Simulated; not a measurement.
# From HSE06 to G0W0: ZnSe (Stilleite), part 2 of 3

How far does one-shot GW move the HSE06 gap of ZnSe (Stilleite)?

HSE06, then G0W0 on it, plane waves, PAW. Known limits of the many-body steps: finite bands, screening cutoff and k mesh; no spin-orbit coupling in G0W0; d shells not analysed.

So far. Step 2 (The starting point: HSE06): Over mesh and listed points the gap is 2.434 eV, direct, at k = Γ.

In doubt: masses and optical values from hybrid runs of this build are listed as unsure, which bears on the screening that GW takes from such a start.

### Step 3. One-shot GW

G0W0 replaces the xc potential by a self-energy built once from the orbitals of the start. Levels are corrected in the window of bands that the input names, at points of the mesh.

This step: G0W0 on HSE06, plane waves, PAW.

File input.yaml:

```yaml
crystal:
  lattice:
    - [0.0, 2.8338, 2.8338]
    - [2.8338, 0.0, 2.8338]
    - [2.8338, 2.8338, 0.0]
  atoms:
    - { symbol: Zn, position: [0.0, 0.0, 0.0] }
    - { symbol: Se, position: [0.25, 0.25, 0.25] }
kpoints:
  mp_grid: { grid: [8, 8, 8] }
hamiltonian:
  xc: hse06
  pseudopotentials: { kind: paw, source: dft }
scf:
  occupations: { method: fixed }
gw:
  n_empty_bands: 408
  ecut_chi: 250
  qp_bands: [v2, c2]
  qp_kpoints: band_edges
  screening: { model: contour_deformation }
```

The run is started by

```
$ dft run input.yaml --threads 3 --pin off --max-ram 92160MiB --backend cuda --events-out ev --progress --plain --runs-dir out --devices 1 --max-vram 13GiB
```

Numbers of over 12 decimals in the logs are rounded to 6 here.

What it wrote:

```text
GPUs: using 1 of 1 available (devices: 1).
[...]
GPU FFT provider: cuFFT
GPU libraries: cuBLAS 13.8.2, cuFFT 12.4.0, cuSOLVER 12.3.4
Crystal: 2 atoms, lattice volume = 45.513 Å³
Basis set: ecut = 660 eV, 1807 PW (Γ)
Bands: 22, of which v1, the nominal top of the filled ones, is band 18 counted from 1 (17 counted from 0)
Symmetry: 24 space group operations
[...]
k-points: 29 of 512 (time reversal used)
[...]
GPU buffer pool allocated for 46656 grid points (all kernels)
[...]
SCF iter   1: F=—  HF=-12954.708299 eV  |F-HF|=—  |Δ(HF+E_count)|=         —  Δρ=9.91e-2  dr2=3.12e0  ethr=1.00e-1  ⟨swp⟩=6.3  Hψ=1966  notcnv=0
[...]
SCF iter   6: F=-12953.680620 eV  HF=-12953.680651 eV  |F-HF|=3.13e-5  |Δ(HF+E_count)|=   1.68e-5  Δρ=2.16e-4  dr2=2.50e-5  ethr=1.78e-6  ⟨swp⟩=3.0  Hψ=1671  notcnv=0
SCF 1 stopped early in 6 iterations: F = -12953.680620 eV  dr2 = 2.50e-5
[...]
GPU FFT provider: cuFFT
GPU libraries: cuBLAS 13.8.2, cuFFT 12.4.0, cuSOLVER 12.3.4
[...]
GPU buffer pool allocated for 46656 grid points (all kernels)
[...]
Frozen-core exchange: fock
SCF iter   1: F=—  HF=-12955.368946 eV  |F-HF|=—  |Δ(HF+E_count)|=         —  Δρ=2.19e-2  dr2=1.16e-1  ethr=6.95e-7  ⟨swp⟩=6.5  Hψ=3286  notcnv=0
[...]
SCF iter   6: F=-12955.345422 eV  HF=-12955.345422 eV  |F-HF|=4.58e-7  |Δ(HF+E_count)|=   6.99e-6  Δρ=3.84e-5  dr2=6.30e-6  ethr=6.21e-8  ⟨swp⟩=3.0  Hψ=1766  notcnv=0
SCF 2 stopped early in 6 iterations: F = -12955.345422 eV  dr2 = 6.30e-6
[...]
hybrid outer 1: dexx = +1.409e-2 eV, tail = 4.07e-5 eV
GPU FFT provider: cuFFT
GPU libraries: cuBLAS 13.8.2, cuFFT 12.4.0, cuSOLVER 12.3.4
GPU buffer pool allocated for 46656 grid points (all kernels)
[...]
Frozen-core exchange: fock
SCF iter   1: F=—  HF=-12955.345296 eV  |F-HF|=—  |Δ(HF+E_count)|=         —  Δρ=1.61e-4  dr2=5.49e-6  ethr=5.66e-7  ⟨swp⟩=3.1  Hψ=1502  notcnv=0
[...]
SCF iter   4: F=-12955.345295 eV  HF=-12955.345295 eV  |F-HF|=5.50e-8  |Δ(HF+E_count)|=   5.50e-8  Δρ=1.15e-5  dr2=9.39e-8  ethr=4.79e-10  ⟨swp⟩=2.0  Hψ=1421  notcnv=0
SCF 3 converged in 4 iterations: F = -12955.345295 eV  dr2 = 9.39e-8
[...]
NSCF: frozen V_eff on 29 k-points
Exchange-term sweep: 0 of 29 (spin, k) points
Exchange-term sweep: 2 of 29 (spin, k) points
Exchange-term sweep: 3 of 29 (spin, k) points
Exchange-term sweep: 5 of 29 (spin, k) points
Exchange-term sweep: 6 of 29 (spin, k) points
Exchange-term sweep: 8 of 29 (spin, k) points
Exchange-term sweep: 9 of 29 (spin, k) points
Exchange-term sweep: 11 of 29 (spin, k) points
Exchange-term sweep: 12 of 29 (spin, k) points
Exchange-term sweep: 14 of 29 (spin, k) points
Exchange-term sweep: 15 of 29 (spin, k) points
Exchange-term sweep: 16 of 29 (spin, k) points
Exchange-term sweep: 18 of 29 (spin, k) points
Exchange-term sweep: 19 of 29 (spin, k) points
Exchange-term sweep: 21 of 29 (spin, k) points
Exchange-term sweep: 22 of 29 (spin, k) points
Exchange-term sweep: 24 of 29 (spin, k) points
Exchange-term sweep: 25 of 29 (spin, k) points
Exchange-term sweep: 27 of 29 (spin, k) points
Exchange-term sweep: 28 of 29 (spin, k) points
Exchange-term sweep: 29 of 29 (spin, k) points
G₀W₀ screening: q 1/29
[... further progress lines ...]
[...]
Free energy (F): -12955.345295 eV
Frozen-core exchange: fock
[...]
Internal energy: -12955.345295 eV  (E = F + TS)
E sigma→0 (E₀):  -12955.345295 eV
Fermi energy:    7.503250 eV
[...]
--- Band table (eV; the first three rows and the last of 29) ---
  k-point 0: bands = [... 14 lower, -0.4197, 7.5032, 7.5032, 7.5032, 9.9174, 14.4549]
  k-point 1: bands = [... 14 lower, -0.4209, 6.2065, 7.3450, 7.3450, 10.8555, 14.3776]
  k-point 2: bands = [... 14 lower, -0.4201, 4.2738, 7.0037, 7.0037, 11.3838, 15.1135]
  k-point 28: bands = [... 14 lower, -0.0766, 2.5882, 4.5009, 4.7254, 13.9291, 14.3987]
  guard bands above this table: 2 of the run's 22 bands. The solve was not asked for them (output.publish_guard_bands: true or output.eigenvalues: true publishes all)
--- G₀W₀: contour deformation, 7 samples at zero and on the imaginary axis and 3 off it, 512 q-points, 408 empty bands' worth ---
  eigenvalues of the whole cell's RPA ε∞ on this k-mesh (on a slab, of 1 + 4πα/V) = 5.2340, 5.2340, 5.2340; static W/v taken at q = 0 is 0.191059
  bands read: the sum over 426 bands ends inside a degenerate multiplet in 4 slots, whose members it reads at an even weight; the widest, k=1: bands 426 to 427 (counted from 1) at 1/2 each
  gw.qp_kpoints: band_edges: 14 of 29 stored k-points solved, in 1 pass; an edge of the gap read off the rows below is read off those points alone
    valence top: of the k-points left out ik 10 came nearest to being solved in a further pass, in band 18 (counted from 1, as in the quasiparticle table): it holds the edge there only if its correction is more favourable than any solved in that band by at least 0.553 eV; those differ by 0.037 eV
    conduction bottom: of the k-points left out ik 18 came nearest to being solved in a further pass, in band 19 (counted from 1, as in the quasiparticle table): it holds the edge there only if its correction is more favourable than any solved in that band by at least 1.797 eV; those differ by 0.117 eV
    ik  band        ε_KS         Σx   Σc(E_QP)       V_xc       Z   E_QP_lin       E_QP  E_QP is
     0    17      7.5032   -20.8013     1.5527   -18.6847  0.8015     6.9363     6.9393  root
     0    18      7.5032   -20.8013     1.5527   -18.6847  0.8015     6.9363     6.9393  root
     0    19      9.9174    -9.2343    -3.8027   -12.9687  0.8275     9.8492     9.8492  root
     0    20     14.4549    -6.7574    -4.2087   -10.9920  0.8113    14.4808    14.4808  root
     1    17      7.3450   -20.5609     1.5780   -18.4140  0.8007     6.7730     6.7761  root
     1    18      7.3450   -20.5609     1.5780   -18.4140  0.8007     6.7730     6.7761  root
     1    19     10.8555    -9.6800    -3.8066   -13.4291  0.8219    10.7981    10.7980  root
     1    20     14.3776    -7.0795    -4.2095   -11.2778  0.8102    14.3664    14.3664  root
     2    17      7.0037   -20.0911     1.6365   -17.8757  0.7988     6.4214     6.4248  root
     2    18      7.0037   -20.0911     1.6365   -17.8757  0.7988     6.4214     6.4248  root
     2    19     11.3838    -8.6021    -3.9783   -12.5652  0.8216    11.3686    11.3686  root
     2    20     15.1135    -6.9126    -4.3294   -11.2524  0.8045    15.1238    15.1238  root
     3    17      6.7047   -19.7002     1.6853   -17.4283  0.7969     6.1145     6.1181  root
     3    18      6.7047   -19.7002     1.6853   -17.4283  0.7969     6.1145     6.1181  root
     3    19     11.2492    -8.3990    -3.9219   -12.3245  0.8235    11.2528    11.2528  root
     3    20     15.0889    -6.8314    -4.2359   -11.0744  0.8067    15.0960    15.0960  root
     4    17      6.5901   -19.5493     1.7027   -17.2573  0.7962     5.9971     6.0008  root
     4    18      6.5901   -19.5493     1.7027   -17.2573  0.7962     5.9971     6.0008  root
     4    19     11.1558    -8.4402    -3.8902   -12.3388  0.8240    11.1642    11.1642  root
     4    20     15.0001    -6.8051    -4.1825   -10.9954  0.8082    15.0078    15.0078  root
     5    17      7.0595   -20.1651     1.6279   -17.9637  0.7992     6.4828     6.4861  root
     5    18      7.0595   -20.1651     1.6279   -17.9637  0.7992     6.4828     6.4861  root
     5    19     11.2906   -10.1284    -3.8294   -13.8992  0.8186    11.2321    11.2321  root
     5    20     13.6633    -6.5670    -4.0899   -10.6576  0.8170    13.6640    13.6640  root
     8    17      5.8911   -18.9943     1.8176   -16.5959  0.7916     5.3062     5.3103  root
     8    18      6.3455   -19.2518     1.7493   -16.9106  0.7946     5.7496     5.7536  root
     8    19     11.9526    -8.7943    -3.9835   -12.7872  0.8188    11.9621    11.9621  root
     8    20     14.4424    -6.5009    -4.0940   -10.5499  0.8119    14.3974    14.3974  root
    11    17      6.5792   -19.5161     1.7013   -17.2362  0.7964     5.9971     6.0007  root
    11    18      7.2913   -20.4812     1.5855   -18.3223  0.8003     6.7147     6.7179  root
    11    19     11.7208    -9.4856    -4.0360   -13.4901  0.8168    11.6894    11.6894  root
    11    20     14.1600    -7.2509    -4.1319   -11.3552  0.8121    14.1323    14.1323  root
    12    17      6.1843   -19.1189     1.7979   -16.7318  0.7932     5.5911     5.5951  root
    12    18      6.1843   -19.1189     1.7979   -16.7318  0.7932     5.5911     5.5951  root
    12    19     12.4751    -6.2826    -3.8232   -10.0552  0.8250    12.4245    12.4245  root
    12    20     12.6388    -9.2997    -4.1638   -13.4646  0.8110    12.6399    12.6399  root
    14    17      4.9175   -18.3292     2.1001   -15.6523  0.7820     4.3357     4.3406  root
    14    18      5.8238   -18.6433     1.8496   -16.1969  0.7906     5.2227     5.2270  root
    14    19     12.2841    -7.5300    -3.8402   -11.3514  0.8218    12.2653    12.2653  root
    14    20     14.2712    -8.2418    -4.3645   -12.5798  0.8014    14.2447    14.2447  root
[...]
20    17      5.1944   -17.8333     1.9518   -15.2804  0.7851     4.5884     4.5933  root
    20    18      5.1944   -17.8333     1.9518   -15.2804  0.7851     4.5884     4.5933  root
    20    19     11.3487    -6.5385    -3.4988    -9.9595  0.8302    11.2709    11.2709  root
    20    20     12.0007    -8.2421    -3.7799   -12.0566  0.8218    12.0352    12.0352  root
    23    17      4.9581   -18.5317     2.0931   -15.8657  0.7825     4.3803     4.3851  root
    23    18      5.9613   -18.7693     1.8173   -16.3574  0.7919     5.3625     5.3667  root
    23    19     12.9081    -8.9529    -4.1847   -13.1597  0.8116    12.9301    12.9301  root
    23    20     14.0446    -6.3716    -3.9665   -10.2599  0.8157    13.9665    13.9664  root
    28    17      4.5009   -18.8595     2.3874   -15.9039  0.7761     3.9275     3.9327  root
    28    18      4.7254   -16.6698     1.9637   -14.1048  0.7814     4.1185     4.1240  root
    28    19     13.9291    -7.4684    -3.8693   -11.2425  0.8125    13.8341    13.8339  root
    28    20     14.3987    -9.6199    -4.6851   -14.3581  0.7928    14.4519    14.4518  root
```

Elapsed: 3.7 min, on 1 × NVIDIA H100 80GB HBM3 (shared by 6 runs) with 3 threads of AMD EPYC 7R13 (Zen 3), shared host; peak memory 6.1 GiB; 6.4 min of CPU time.

This step gave:

```
bands summed                                    : 426
RPA ε∞ on this mesh (eigenvalues)               : 5.234, 5.234, 5.234
plane waves in the screening matrix             : 411
q-points in the mesh                            : 512
G0W0 gap over the corrected points              : 2.910 eV
k of the valence top                            : 0, 0, 0
k of the conduction bottom                      : 0, 0, 0
starting gap on the mesh                        : 2.414 eV
Z at the valence top                            : 0.8015
Z at the conduction bottom                      : 0.8275
least direct G0W0 gap over the corrected points : 2.910 eV
```

Over 14 of 29 irreducible mesh points the G0W0 gap is 2.910 eV, direct, at k = Γ. The HSE06 gap of this run on the mesh is 2.414 eV. The two states that bound the G0W0 gap lie that far apart at the start, so the correction of the gap is 2.910 − 2.414 = +0.496 eV. The start of this run differs from the step before in mesh (4×4×4 and 8×8×8), files (soft_1 PAW and hard PAW) and plane-wave cutoff (420 eV and 660 eV).

Labels follow the order of the start: v1 is the top filled band, c1 the lowest empty one; levels that stay degenerate share a row, the window can cut a multiplet, doubted levels are not marked in this list, bands outside the window were not corrected, and the list may be a part of the corrected levels. The levels before and after the correction (eV, zero at the valence-band top of each column):

|  | conduction bottom | valence top |
| --- | --- | --- |
| HSE06 | 2.41 | 0.00 |
| G0W0 | 2.91 | 0.00 |

```csv
,level,occupation,energy (eV)
HSE06,Γ v2-v1,2,0.000
HSE06,Γ c1,0,2.414
HSE06,Γ c2,0,6.952
G0W0,Γ v2-v1,2,0.000
G0W0,Γ c1,0,2.910
G0W0,Γ c2,0,7.541
```

The parts of the quasiparticle energy for the two states that bound the G0W0 gap, in eV on the run's own scale (QP = start + Σx + Σc − Vxc, with Σc at the quasiparticle energy):

```
             edge  k  band  start       Σx      Σc      Vxc      Z     QP
      valence top  Γ    17  7.503  −20.801   1.553  −18.685  0.801  6.939
conduction bottom  Γ    19  9.917   −9.234  −3.803  −12.969  0.828  9.849
```

For a hybrid start, Vxc holds its share of exact exchange.

(Part 2 of 3 ends here.)

[Paths, hosts, dates, memory and timing lines, banners, echoed tables and standing remarks are left out of the program output.]

[Logs are printed without paths, hosts, clocks, repeated set-up lines and the standing remarks that a program may print on its own settings, such as how far it seeks lower states.]

[Runs of the session that timed out or met a known fault of the program may be left out.]

[Cells called generated may have been cut or substituted from an entry of the Crystallography Open Database or the Materials Project.]

[Hosts, paths, dates, database ids (printed as entryN), source tags and the programs' standing remarks are cut or masked in the printed files.]

[Where an RPA ε∞ is given, it is that of the G0W0 mesh and is not shown converged in it. Names of k-points follow the symmetry that the program found, which can be lower than the space group named. Band edges on a path are those of the sampled points; other points can move an edge, and change direct to indirect where valleys lie close.]

[Hybrid gaps are those of their k-mesh and are not shown converged in it.]
